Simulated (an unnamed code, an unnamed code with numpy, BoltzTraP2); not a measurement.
## What limits the mobility in RbAgBr2 (invented, started as CuAu-ordered zincblende)

Wanted: Fröhlich constants, polaron energies and a first estimate of mobilities in RbAgBr2 (invented, started as CuAu-ordered zincblende). The cell was relaxed beforehand at this level; its volume lies 16.0 % under that of the starting entry.

Main program and level: unnamed code; DFT PBE, scalar-relativistic, plane waves, PAW.

Report form: the programs' logs are mostly left out.

### 1. Starting point

Symmetry: P4/mmm, No. 123, tetragonal system. Conventional cell: a = 5.565 Å, b = 5.565 Å, c = 4.577 Å, α = 90.00°, β = 90.00°, γ = 90.00°. Rb has 8 Br at 3.60 Å nearest. Nearest to Ag lie 4 Br at 2.78 Å. Nearest to Br lie 2 Ag at 2.78 Å and 4 Rb at 3.60 Å. Farther neighbours and most contacts between anions are not listed. That group holds within 0.01 Å; judged at 0.001 Å it is P-4m2 (No. 115).

### 2. Tighter thresholds

The runs that follow take small differences, which need a base closer to rest than an ordinary relaxation gives.

File input.yaml:

```yaml
crystal:
  lattice:
    - [5.5650222216, 0.0, 0.0]
    - [0.0, 5.5650222216, 0.0]
    - [0.0, 0.0, 4.5766209777]
  atoms:
    - { symbol: Rb, position: [0.0, 0.0, 0.0] }
    - { symbol: Ag, position: [0.5, 0.5, 0.5] }
    - { symbol: Br, position: [0.0, 0.5, 0.5004490056] }
    - { symbol: Br, position: [0.5, 0.0, 0.4995509944] }
kpoints:
  mp_grid: { grid: [6, 6, 8] }
hamiltonian:
  xc: pbe
scf:
  occupations: { method: gaussian, width: 0.01 }
output:
  forces: true
  stress: true
  eigenvalues: true
  write_density: true
  write_potential: true
  elf: true
  volumetric_format: npy
relax:
  adjacent_minimum: "off"
  f_tol: 0.001
  max_steps: 60
  cell: { stress_tol: 0.01 }
```

The run is started by

```sh
$ dft run input.yaml --threads 2 --pin off --max-ram 5120MiB --backend cpu --events-out ev --progress --plain --runs-dir out
```

The job ended after 8.5 s (2 threads of AMD EPYC 9R45, shared host; peak memory 0.55 GiB).

Little changed from the start: no atom moved by 0.005 Å and no cell edge by 0.1 %.

Numbers from this step:

* free energy: -16428.3486 eV
* pressure: 0.006931 GPa
* energy per atom: -4107.0871 eV
* volume per atom: 35.45 Å³
* VBM k: -0.5, -0.5, -0.5
* CBM k: 0, 0, 0
* gap on the ground-state mesh: 0.1909 eV
* direct gap on the ground-state mesh: 2.115 eV

### 3. Effective masses

Central differences along 13 directions give the curvature at each extremum. Two step lengths are used, which the caption names.

File input.yaml:

```yaml
crystal:
  lattice:
    - [5.5657747582, 0.0, 0.0]
    - [0.0, 5.5657747582, 0.0]
    - [0.0, 0.0, 4.5772895974]
  atoms:
    - { symbol: Rb, position: [0.0, 0.0, 0.0] }
    - { symbol: Ag, position: [0.5, 0.5, 0.5] }
    - { symbol: Br, position: [0.0, 0.5, 0.5004329487] }
    - { symbol: Br, position: [0.5, 0.0, 0.4995670513] }
kpoints:
  mp_grid: { grid: [6, 6, 8] }
hamiltonian:
  xc: pbe
scf:
  occupations: { method: gaussian, width: 0.01 }
  n_extra_bands: 10
output:
  eigenvalues: true
  eigenstates:
    kpoints:
      - [0.0, 0.0, 0.0]
      - [0.007086565, 0.0, 0.0]
      - [0.0, 0.007086565, 0.0]
      - [0.0, 0.0, 0.005827986]
      - [0.005010958, 0.005010958, 0.0]
      - [0.005010958, -0.005010958, 0.0]
      - [0.005010958, 0.0, 0.004121009]
      - [0.005010958, 0.0, -0.004121009]
      [... 98 more points cut here ...]
checkpoint:
  read: start.run
  write: ck
  compress: false
  write_wavefunctions: false
  write_every: 100000
```

Wall time 7.3 s (2 threads); peak memory 0.56 GiB; 14 s of CPU time.

This step gave:

```
free energy                     : -16428.3487 eV
energy per atom                 : -4107.0872 eV
gap                             : 0.1909 eV
least direct gap at the extrema : 2.115 eV
```

Principal masses from central differences at 0.008 and 0.03 1/Å; none where several bands meet, where no mass tensor could be fitted or where the gap at the point is too small for a parabola. Band extrema:

```csv
band,point,k1,k2,k3,valleys in the zone,degeneracy,E - E_VBM (eV),direct gap there (eV),m1 (m_e),m2 (m_e),m3 (m_e),DOS mass of one valley (m_e),conductivity mass (m_e),non-parabolicity (1/eV)
conduction,Γ,0,0,0,1,1,0.1909,2.25,0.227,0.227,0.755,0.338,0.296,-
valence,A,-0.5,-0.5,-0.5,1,1,0,2.115,0.323,0.323,25.4,1.38,0.482,-
```

The refined gap is 0.191 eV, within a few meV of the value on the ground-state mesh.

### 4. Deformation potentials

Levels of different cells share no zero. Differences between bands need none; single edges are taken against the potential at the nuclei and a deep semicore band.

This step: DFT PBE, scalar-relativistic, plane waves, PAW (unnamed code with numpy post-processing).

This step gave:

```yaml
modulus_for_uniform_scaling_voigt: 19.8 GPa
conduction_volume_potential: -1.505 eV, from the deepest semicore band
valence_volume_potential: -4.033 eV, from the deepest semicore band
longitudinal_constants: 42.4, 42.4, 15.9 GPa, along x, y and z of the run's Cartesian frame, ions relaxed
effective_acoustic_potentials: 2.03, 4.26 eV, electrons and holes, as the scattering model takes them: the volume part, with a shear part where a uniaxial potential or b and d were obtained; below cubic symmetry the r.m.s. over the strain directions that were run, each counted once
bulk_modulus: 13 GPa
volume_deformation_potential_of_the_gap: 2.529 eV, dE_gap/dlnV
pressure_coefficient_of_the_gap: -121.9 meV/GPa
```

Central differences at +-0.005; hydro per unit volume strain; mean over a degenerate set; potential at the nuclei: smooth potential under a Gaussian of 0.2 Å, mean over atoms; neither reference gives absolute potentials. Deformation, by row:

```csv
strain,band,point,kx (Å⁻¹),ky (Å⁻¹),kz (Å⁻¹),"dE/d(strain), from the electrostatic potential at the nuclei (eV)",the same from the deepest semicore band (eV),lowest branch less the mean (eV),highest branch less the mean (eV)
hydro,conduction,Γ,0,0,0,-1.288,-1.505,-,-
hydro,valence,A,-0.564,-0.564,-0.686,-3.816,-4.033,-,-
xx,conduction,Γ,0,0,0,-2.873,-2.719,-,-
xx,valence,A,-0.564,-0.564,-0.686,-6.179,-6.025,-,-
zz,conduction,Γ,0,0,0,1.884,0.936,-,-
zz,valence,A,-0.564,-0.564,-0.686,0.913,-0.036,-,-
```

One per cent more volume, by uniform scaling, moves the gap of 0.19 eV by +25 meV.

### 5. Linear response at Γ

The response to fields and displacements at Γ gives ε∞, the Born charges and the optical modes.

This step: DFT PBE, scalar-relativistic, plane waves, PAW (unnamed code).

input.yaml, the sections that differ from step 3:

```yaml
scf:
  occupations: { method: fixed }
output:
  eigenvalues: true
phonons:
  method: dfpt
  dielectric: true
  rigid_motions: translations
# crystal, kpoints, hamiltonian: as in step 3
# checkpoint: removed
```

It took 88 s on 2 threads; peak memory 2.3 GiB; 2.9 min of CPU time.

Numbers from this step:

- free energy: -16428.3486 eV
- energy per atom: -4107.0871 eV
- point group: -42m

ε∞:

```
4.16 0.00 0.00
0.00 4.16 0.00
0.00 0.00 2.61
```

ε₀ (ions relaxed, fixed cell):

```
8.83 0.00 0.00
0.00 8.83 0.00
0.00 0.00 5.29
```

Born charge (rows field, columns displacement) (e), principal values of the symmetric part by kind of site:

```
atom  atoms with these values    low  middle   high   mean
 Rb1                        1   1.17    1.17   1.35   1.23
 Ag2                        1   0.24    1.79   1.79   1.27
 Br3                        2  -1.87   -1.08  -0.80  -1.25
```

In full for Ag2:

```
1.79 0.00 0.00
0.00 1.79 0.00
0.00 0.00 0.24
```

No LO-TO term; unit eigenvectors of the mass-weighted matrix. The modes at Γ (shares of kinetic energy by element, %):

```
mode  frequency (cm⁻¹)  symmetry  Rb %  Ag %  Br %
   1               0.0         -    24    31    45
   2               0.0         -    24    31    45
   3               0.0         -    24    31    45
   4              16.6        A1     0     0   100
   5              41.9         -    24    66    10
   6              42.0         -    39    39    22
   7              42.0         -    39    39    22
   8              70.0        B2    52     3    45
   9              73.2         E    36     5    58
  10              73.2         E    36     5    58
  11             129.5         E     0    25    75
  12             129.5         E     0    25    75
```

Displacements in mode 4 (16.6 cm⁻¹), the largest set to 1:
```
Rb1  0.00  0.00  0.00
Ag2  0.00  0.00  0.00
Br3  0.00  0.00  1.00
Br4  0.00  0.00 -1.00
```

Displacements in mode 12 (129.5 cm⁻¹), the largest set to 1:
```
Rb1  0.00  0.05  0.00
Ag2  0.00 -0.53  0.00
Br3  0.00 -0.34  0.00
Br4  0.00  1.00  0.00
```

The ions raise the dielectric constant from 3.65 to 7.65, as means over the axes. At Γ itself the modes leave out the LO-TO term; with it the longitudinal polar modes lie above their transverse partners.

### 6. Models fed with these numbers

The masses and dielectric data now enter closed formulas: Feynman's polaron for polar coupling, and, with the potentials and the stiffness, relaxation times for acoustic, polar and impurity scattering.

This step: DFT PBE, scalar-relativistic, plane waves, PAW (unnamed code with numpy post-processing).

This step gave:

* electron hydrogenic level: 68.7 meV, effective-mass donor or acceptor, conductivity mass and static constant
* electron bohr radius: 13.7 Å

Parabolic valleys; elastic rates added, polar scattering with in-scattering (Rode's ladder). Electrons at 300 K, model:

```csv
n = N_ionised (cm^-3),mobility (cm²/Vs),|S| (uV/K),conductivity (S/cm),power factor (uW/cm K²)
1.00e15,60.1,971,0.00963,0.00908
1.00e16,59.8,773,0.0959,0.0573
1.00e17,58.5,577,0.937,0.312
1.00e18,55,385,8.81,1.31
1.00e19,54.4,198,87.2,3.4
1.00e20,59.7,62,956,3.67
```

Isotropic Froehlich model, one effective LO mode; binding, v, w, mass and radius near 0 K, while the mobility takes v and w at 300 K. Polarons, by row:

```
 carrier  Froehlich alpha  alpha hw (meV)  Feynman binding energy (meV)     v     w  model mass v²/w² (band masses)  radius (Å)  Hellwarth mobility at 300 K (cm²/Vs)
electron             2.54            37.3                          38.9  3.29  2.58                            1.62        42.6                                  39.8
    hole             5.14            75.5                          82.9   4.1  2.04                            4.02        13.5                                   7.5
```

300 K, model. The mobility, electron, mobility by carriers:

```
carriers (cm^-3)  mobility, electron, mobility (cm²/Vs)
          1.0e15                                   60.1
          1.0e16                                   59.8
          1.0e17                                   58.5
          1.0e18                                     55
          1.0e19                                   54.4
          1.0e20                                   59.7
```

Models at n = N_ionised = 1e16 cm^-3; no intervalley or optical deformation scattering. Table of electron mobility by temperature; values in cm²/Vs:

```
temperature (K)  Hellwarth polaron  acoustic  polar optical  impurity  total
            100               88.4     44400            220      7700    197
            150               59.9     24200            113     12100    108
            200               49.3     15700           82.3     16900   80.5
            300               39.8      8560           60.7     27600   59.8
            400               34.9      5560           51.4     39200   50.6
            500               31.7      3980           45.7     51800   44.9
            700               27.6      2400           38.5     79300   37.6
```

Models at n = N_ionised = 1e16 cm^-3; no intervalley or optical deformation scattering. Hole mobility, Hellwarth polaron against temperature:

| temperature (K) | hole mobility, Hellwarth polaron (cm²/Vs) |
| --- | --- |
| 100 | 12.6 |
| 150 | 9.28 |
| 200 | 8.28 |
| 300 | 7.5 |
| 400 | 7.08 |
| 500 | 6.76 |
| 700 | 6.26 |

Formulas: α = (e²/4πε₀ħ)(1/ε∞ − 1/ε₀)√(m/2ħω) with the density-of-states mass of one valley; Feynman's variational v and w at temperature (Ōsaka), with Hellwarth's mobility on the conductivity mass; acoustic rate ∝ D² kT g(E)/C; Brooks–Herring impurities; elastic rates added at each energy, and the polar term solved with its in-scattering on Rode's ladder of energies E ± ħω; hydrogenic level 13.6 eV · m/ε₀² on the conductivity mass. The relaxation-time rows were computed again from the same inputs, since a first pass had left out the in-scattering and read low.

The models took:

| Item | Value |
| --- | --- |
| masses from | DFT PBE, scalar-relativistic, plane waves, PAW  |
| coupling from | DFT PBE, scalar-relativistic, plane waves, PAW  |
| ε∞ | 3.647  |
| ε static | 7.649  |
| LO energy | 14.7 meV, effective (Hellwarth-Biaggio B) |
| longitudinal modulus | 33.6 GPa |
| potential reference | deepest semicore band  |
| electron DOS mass | 0.338 m_e, one valley and band |
| electron conductivity mass | 0.296 m_e |
| electron valleys or bands | 1  |
| electron deformation potential | 2.03 eV (0.5 at least) |
| hole DOS mass | 1.38 m_e, one valley and band |
| hole conductivity mass | 0.482 m_e |
| hole valleys or bands | 1  |

### 7. What came out

```json
{
 "electron polaron": "α = 2.54, binding 38.9 meV, Hellwarth mobility (polar modes) 39.8 cm²/Vs at 300 K",
 "hole polaron": "α = 5.14, binding 82.9 meV, Hellwarth mobility (polar modes) 7.5 cm²/Vs at 300 K",
 "electron mobility, model, 300 K, 1e17 cm⁻³": "58.5 cm²/Vs",
 "electron hydrogenic level": "68.7 meV, effective-mass donor or acceptor, conductivity mass and static constant",
 "electron bohr radius": "13.7 Å"
}
```

In words: The relaxation-time mobilities include in-scattering, computed again from the inputs after a first pass without it. Both carriers couple with intermediate strength, and form large polarons of raised mass. No relaxation-time mobility is given for the hole: its polar coupling is too strong for a scattering picture. The continuum model cannot tell whether a carrier traps itself on a few atoms, as holes do in many halides and oxides. With so small a gap the lightly doped rows ignore the carriers excited across it. Two models stand side by side: the polaron model dresses the carrier and counts polar modes alone, while the relaxation-time model keeps the bare mass and adds acoustic and impurity scattering, so their mobilities need not agree. Hellwarth's formula also reads low where kT is well under the phonon energy, by about 3kT/2ħω. For electrons at 300 K and 1e16 cm⁻³ the polar optical scattering limits the model's mobility. The pressure coefficient in the table follows from the strain along each axis, since pressure strains this cell unevenly. The masses differ strongly by direction, which one averaged mobility hides. These are closed-form models on parabolic, isotropic bands, good for trends. They leave out intervalley, optical deformation and piezoelectric scattering, so where polar coupling is weak the mobilities can be several times too high, for holes up to ten times. Semilocal functionals usually give gaps that are too small, and light masses that are too light along with them. Spin–orbit coupling is left out, which can shift and split bands of the heavier elements. The structure was built on a prototype and is not known to exist; its stability against other structures was not tested. Below cubic symmetry pressure strains the axes unequally, so the pressure coefficient is built from the potentials along the axes and differs from −a/B. The relaxation ended in space group P4/mmm.

[Launcher and loader lines and one remark on files are left out of these logs.]

[Logs are printed without paths, hosts, clocks, repeated set-up lines and the standing remarks that a program may print on its own settings, such as how far it seeks lower states.]

[Hosts, paths, dates, database ids (printed as entryN), source tags and the programs' standing remarks are cut or masked in the printed files.]
